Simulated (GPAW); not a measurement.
## Ballistic transport through CN in line between two Pd chains, cheap and dear

The cell holds 16 atoms: 14 Pd, 1 C and 1 N. Its edges and angles: a = 9.000 Å, b = 9.000 Å, c = 37.373 Å, α = 90.0°, β = 90.0°, γ = 90.0°. Regions: left lead, 7 atoms (7 Pd); channel, 2 atoms (1 C and 1 N); right lead, 7 atoms (7 Pd). Vacuum lies along a and b. The structure is stacked along c, and the current runs across the ab planes.

| Item | Value |
| --- | --- |
| method | GPAW LCAO, PAW setups; Landauer transmission from Green's functions with principal layers (ASE), zero bias (and 1 further level or step) |
| program | GPAW 26.7.0 |
| settings of one run | DZP basis, PBE, grid spacing 0.18 Å, smearing width 0.1 eV, energies (-2, 2, 0.05) eV, broadening 0.0001 eV, 1×1×2 SCF mesh, 9 k-points along the leads, period 12.5 Å, temperature 300 K, bias (0.1, 0.2, 0.5, 1, 1.5, 2) V |
| cost | 6 runs, 41 min in all on 1 thread of Arm Neoverse V1, shared host (the runs of this entry) |
| notes | The geometry was built from estimated bond lengths and not relaxed, so the numbers describe this model structure. The run had no spin polarisation, so a magnetic state, which chains and small molecules with open shells often have, wasn’t tested. The currents use the zero-bias T(E) throughout, which holds only while the bias is small against the distance to the nearest feature. Within about eight thermal energies of the Fermi level ln T(E) bends sharply from one computed energy to the next, or the lead’s channel count changes, so the thermal averages, above all the thermopower, rest on an interpolation that may be rough. |
| conductance | 1.92 G₀ |
| transmission at the Fermi level, mean of the spins | 1.98 |

In the dzp basis the junction conducts 1.92 G₀ at 300 K, with T = 1.98 a spin at the Fermi level; no smaller basis tried comes within 10 % of that conductance. At the Fermi level the three most open eigenchannels pass 0.75, 0.61 and 0.61.

[Hosts, paths, dates, database ids (printed as entryN), source tags and the programs' standing remarks are cut or masked in the printed files.]
